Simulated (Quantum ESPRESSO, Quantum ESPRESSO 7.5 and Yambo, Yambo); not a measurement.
## A GW chain in Yambo: BP (honeycomb monolayer)

Wanted: ground state, empty states, screening and self-energy for BP (honeycomb monolayer).

Program: Quantum ESPRESSO 7.5 and Yambo 5.3.0. Level of theory: PBE and many-body steps on it, plane waves. Results are calculated unless marked as measured.

Most raw output is cut from this account.

### Step 1. The starting structure

The cell holds 2 atoms: 1 B and 1 P. Its edges and angles: a = 3.213 Å, b = 3.213 Å, c = 14.000 Å, α = 90.0°, β = 90.0°, γ = 120.0°. Vacuum lies along c.

The structure was relaxed with PBE. The runs that relaxed it are not among those shown.

### Step 2. Ground state

This step: Quantum ESPRESSO 7.5; DFT, PBE, plane waves, norm-conserving pseudopotentials.

The ground-state density comes first.

File pw.in:

```
&control
  calculation = 'scf'
  prefix = 'x'
  outdir = 'o'
  pseudo_dir = 'pseudo'
/
&system
  ibrav = 0
  nat = 2
  ntyp = 2
  ecutwfc = 68.0
  nbnd = 9
  force_symmorphic = .true.
/
&electrons
  conv_thr = 1e-10
  electron_maxstep = 80
  mixing_beta = 0.5
/
ATOMIC_SPECIES
  B 10.81 B.upf
  P 30.974 P.upf
CELL_PARAMETERS angstrom
  3.2130031113 0.0000000002 0.0000000000
  -1.6065015558 2.7825423167 0.0000000000
  0.0000000000 0.0000000000 14.0000000000
ATOMIC_POSITIONS crystal
  B 0.3333333333 0.6666666667 0.5000000000
  P 0.6666666667 0.3333333333 0.5000000000
K_POINTS automatic
  12 12 1 0 0 0
```

Command:

```console
> OMP_NUM_THREADS=1 mpirun -n 4 pw.x -nk 4 -in pw.in > pw.out
```

Elapsed: 6.8 s, on 4 MPI ranks of Arm Neoverse V1, shared host; peak memory 0.33 GiB.

Numbers from this step:

- total energy: -268.5435 eV
- gap: 0.8986 eV
- k of the valence top: 0.3333, 0.3333, 0
- k of the conduction bottom: 0.3333, 0.3333, 0
- least direct gap: 0.8986 eV

The gap is direct, at (0.333, 0.333, 0.000).

### Step 3. Bands along the symmetry lines

Levels along a band path, at the cheap level, show where the edges lie and whether the meshes to come will hold them.

File pw.in:

```
&control
  calculation = 'bands'
  prefix = 'x'
  outdir = 'o'
  pseudo_dir = 'pseudo'
/
&system
  ibrav = 0
  nat = 2
  ntyp = 2
  ecutwfc = 68.0
  nbnd = 10
  force_symmorphic = .true.
/
&electrons
  conv_thr = 1e-9
  electron_maxstep = 80
  diago_full_acc = .true.
  diago_thr_init = 5e-6
/
ATOMIC_SPECIES
  B 10.81 B.upf
  P 30.974 P.upf
CELL_PARAMETERS angstrom
  3.2130031113 0.0000000002 0.0000000000
  -1.6065015558 2.7825423167 0.0000000000
  0.0000000000 0.0000000000 14.0000000000
ATOMIC_POSITIONS crystal
  B 0.3333333333 0.6666666667 0.5000000000
  P 0.6666666667 0.3333333333 0.5000000000
K_POINTS crystal
  25
  0.00000000 0.00000000 0.00000000 1
  0.06250000 0.00000000 0.00000000 1
  0.12500000 0.00000000 0.00000000 1
  0.18750000 0.00000000 0.00000000 1
  0.25000000 0.00000000 0.00000000 1
  0.31250000 0.00000000 0.00000000 1
  0.37500000 0.00000000 0.00000000 1
  0.43750000 0.00000000 0.00000000 1
  0.50000000 0.00000000 0.00000000 1
  0.47916667 0.04166667 0.00000000 1
  0.45833333 0.08333333 0.00000000 1
  0.43750000 0.12500000 0.00000000 1
  0.41666666 0.16666666 0.00000000 1
  0.39583333 0.20833333 0.00000000 1
  0.37500000 0.25000000 0.00000000 1
  0.35416666 0.29166666 0.00000000 1
  0.33333333 0.33333333 0.00000000 1
  0.29166666 0.29166666 0.00000000 1
  0.25000000 0.25000000 0.00000000 1
  0.20833333 0.20833333 0.00000000 1
  0.16666666 0.16666666 0.00000000 1
  0.12500000 0.12500000 0.00000000 1
  0.08333333 0.08333333 0.00000000 1
  0.04166667 0.04166667 0.00000000 1
  0.00000000 0.00000000 0.00000000 1
```

Run time: 4.4 s. Hardware: 4 MPI ranks; peak memory 0.25 GiB.

This step gave:

| Property | Result |
| --- | --- |
| gap | 0.8986 eV |
| k of the valence top | 0.3333, 0.3333, 0 |
| k of the conduction bottom | 0.3333, 0.3333, 0 |
| least direct gap | 0.8986 eV |

The gap is 0.899 eV, as in the run before at this level.

The electronic bands at the labelled points (eV, zero at the top of the highest filled band; v1 is the highest filled band, c1 the lowest empty one):

| point | v4 | v3 | v2 | v1 | c1 | c2 | c3 | c4 |
| --- | --- | --- | --- | --- | --- | --- | --- | --- |
| Γ | -13.69 | -4.14 | -1.67 | -1.67 | 3.76 | 4.66 | 4.66 | 5.08 |
| halfway | -12.76 | -4.97 | -3.13 | -2.86 | 3.54 | 4.96 | 5.12 | 6.26 |
| M | -10.90 | -8.32 | -3.65 | -1.05 | 1.48 | 2.84 | 7.84 | 8.78 |
| halfway | -10.66 | -8.12 | -5.00 | -0.71 | 1.39 | 4.83 | 7.55 | 8.05 |
| K | -10.26 | -7.91 | -6.26 | 0.00 | 0.90 | 6.40 | 7.27 | 8.46 |
| halfway | -12.46 | -5.29 | -3.79 | -2.80 | 4.55 | 4.83 | 5.39 | 6.45 |
| Γ | -13.69 | -4.14 | -1.67 | -1.67 | 3.76 | 4.66 | 4.66 | 5.08 |

### Step 4. Empty states on the mesh, 9×9×1 mesh, 62 bands

The sums over transitions need many empty states on a uniform mesh; this step solves for them.

File pw.in:

```
&control
  calculation = 'nscf'
  prefix = 'x'
  outdir = 'o'
  pseudo_dir = 'pseudo'
/
&system
  ibrav = 0
  nat = 2
  ntyp = 2
  ecutwfc = 68.0
  nbnd = 62
  force_symmorphic = .true.
/
&electrons
  conv_thr = 1e-9
  electron_maxstep = 80
  diago_full_acc = .true.
  diago_thr_init = 5e-6
/
ATOMIC_SPECIES
  B 10.81 B.upf
  P 30.974 P.upf
CELL_PARAMETERS angstrom
  3.2130031113 0.0000000002 0.0000000000
  -1.6065015558 2.7825423167 0.0000000000
  0.0000000000 0.0000000000 14.0000000000
ATOMIC_POSITIONS crystal
  B 0.3333333333 0.6666666667 0.5000000000
  P 0.6666666667 0.3333333333 0.5000000000
K_POINTS automatic
  9 9 1 0 0 0
```

It took 12 s on 4 MPI ranks; peak memory 0.41 GiB.

This step gave:

* gap: 0.8986 eV
* k of the valence top: 0.3333, 0.3333, 0
* k of the conduction bottom: 0.3333, 0.3333, 0
* least direct gap: 0.8986 eV
* k points computed: 12
* lowest point of the top converged band, above the valence top: 32.21 eV

On this mesh the gap is 0.899 eV.

### Step 5. Conversion and set-up

This step: Yambo 5.3.0; conversion and set-up on PBE, plane waves, norm-conserving pseudopotentials.

The states are converted to the many-body program's format and the q mesh is built.

Command:

```console
> (cd o/x.save; p2y > p2y.log; mv SAVE ../..); yambo > setup.log
```

Hardware: 1 MPI rank.

### Step 6. Screening and self-energy, 9×9×1 mesh, 62 bands, screening to 108.8 eV

Now the one-shot GW correction: screening in the RPA, then the self-energy of the levels asked for.

This step: G0W0 on PBE, plane waves, norm-conserving pseudopotentials.

File gw1.in:

```
HF_and_locXC
gw0
dyson
ppa
em1d
rim_cut
rim_w
RandQpts= 3000000
RandGvec= 100 RL
CUTGeo= "slab z"
RandGvecW= 9 RL
EXXRLvcs= 68 Ry
VXCRLvcs= 272 Ry
Chimod= "HARTREE"
% BndsRnXp
 1 | 62 |
%
NGsBlkXp= 8 Ry
% LongDrXp
 1 | 1 | 0 |
%
% GbndRnge
 1 | 62 |
%
DysSolver= "n"
ExtendOut
PPAPntXp= 27.21138 eV
% QPkrange
 1 | 12 | 1 | 8 |
%
```

Command:

```console
> OMP_NUM_THREADS=1 mpirun -n 4 yambo -F gw1.in -J gw1 -C gw1 > gw1.log
```

Hardware: 4 MPI ranks.

This step gave:

* G0W0 gap on the mesh: 1.931 eV
* starting gap on the mesh: 0.8986 eV
* k of the valence top: 0.3333, 0.3333, 0
* k of the conduction bottom: 0.3333, 0.3333, 0
* least direct G0W0 gap on the computed points: 1.931 eV
* Z at the valence top: 0.7200
* Z at the conduction bottom: 0.7205

The gap on the mesh goes from 0.90 eV to 1.93 eV, a correction of +1.03 eV.

Limits: finite bands, cutoff and mesh. v1 is the top filled band, c1 the lowest empty one. The levels before and after the correction (eV, zero at the valence-band top of each column):

|  | conduction bottom | valence top |
| --- | --- | --- |
| Kohn-Sham | 0.90 | 0.00 |
| G0W0 | 1.93 | 0.00 |

|  | level | energy (eV) |
| --- | --- | --- |
| Kohn-Sham | (0.333 0.333 0) v4 | -10.264 |
| Kohn-Sham | (0.333 0.333 0) v3 | -7.908 |
| Kohn-Sham | (0.333 0.333 0) v2 | -6.265 |
| Kohn-Sham | (0.333 0.333 0) v1 | 0.000 |
| Kohn-Sham | (0.333 0.333 0) c1 | 0.899 |
| Kohn-Sham | (0.333 0.333 0) c2 | 6.397 |
| Kohn-Sham | (0.333 0.333 0) c3 | 7.272 |
| Kohn-Sham | (0.333 0.333 0) c4 | 8.460 |
| G0W0 | (0.333 0.333 0) v4 | -10.087 |
| G0W0 | (0.333 0.333 0) v3 | -8.183 |
| G0W0 | (0.333 0.333 0) v2 | -6.447 |
| G0W0 | (0.333 0.333 0) v1 | 0.000 |
| G0W0 | (0.333 0.333 0) c1 | 1.931 |
| G0W0 | (0.333 0.333 0) c2 | 7.310 |
| G0W0 | (0.333 0.333 0) c3 | 8.677 |
| G0W0 | (0.333 0.333 0) c4 | 9.740 |

### Step 7. Where the time went

Times are wall times on the hardware named with each run, good to a factor of about two.

| step | time | memory (GiB) |
| --- | --- | --- |
| ground state | 6.8 s | 0.33 |
| bands along the symmetry lines | 4.4 s | 0.25 |
| empty states on the mesh | 12 s | 0.41 |

### Step 8. Summary of results

| Property | Result |
| --- | --- |
| PBE gap | 0.90 eV, direct |
| G0W0 gap on the mesh | 1.93 eV |
| GW settings | 9×9×1 mesh, 62 bands, screening to 108.8 eV, Godby-Needs plasmon pole |
| known limits | not at the basis limit |

**Reading.** G0W0 moves the gap on the mesh from 0.90 eV to 1.93 eV (+1.03 eV), with Z of 0.72 and 0.72 at the edges. The dearest step here is «screening and self-energy». Bands and cutoff are finite, so the gap is not at the basis limit. The miss can reach some tenths of an eV and take either sign; the mesh is an error of its own.

[Paths, hosts, dates, memory and timing lines, banners, echoed tables and standing remarks are left out of the program output.]

[Logs are printed without paths, hosts, clocks, repeated set-up lines and the standing remarks that a program may print on its own settings, such as how far it seeks lower states.]

[Runs of the session that timed out or met a known fault of the program may be left out.]

[Hosts, paths, dates, database ids (printed as entryN), source tags and the programs' standing remarks are cut or masked in the printed files.]
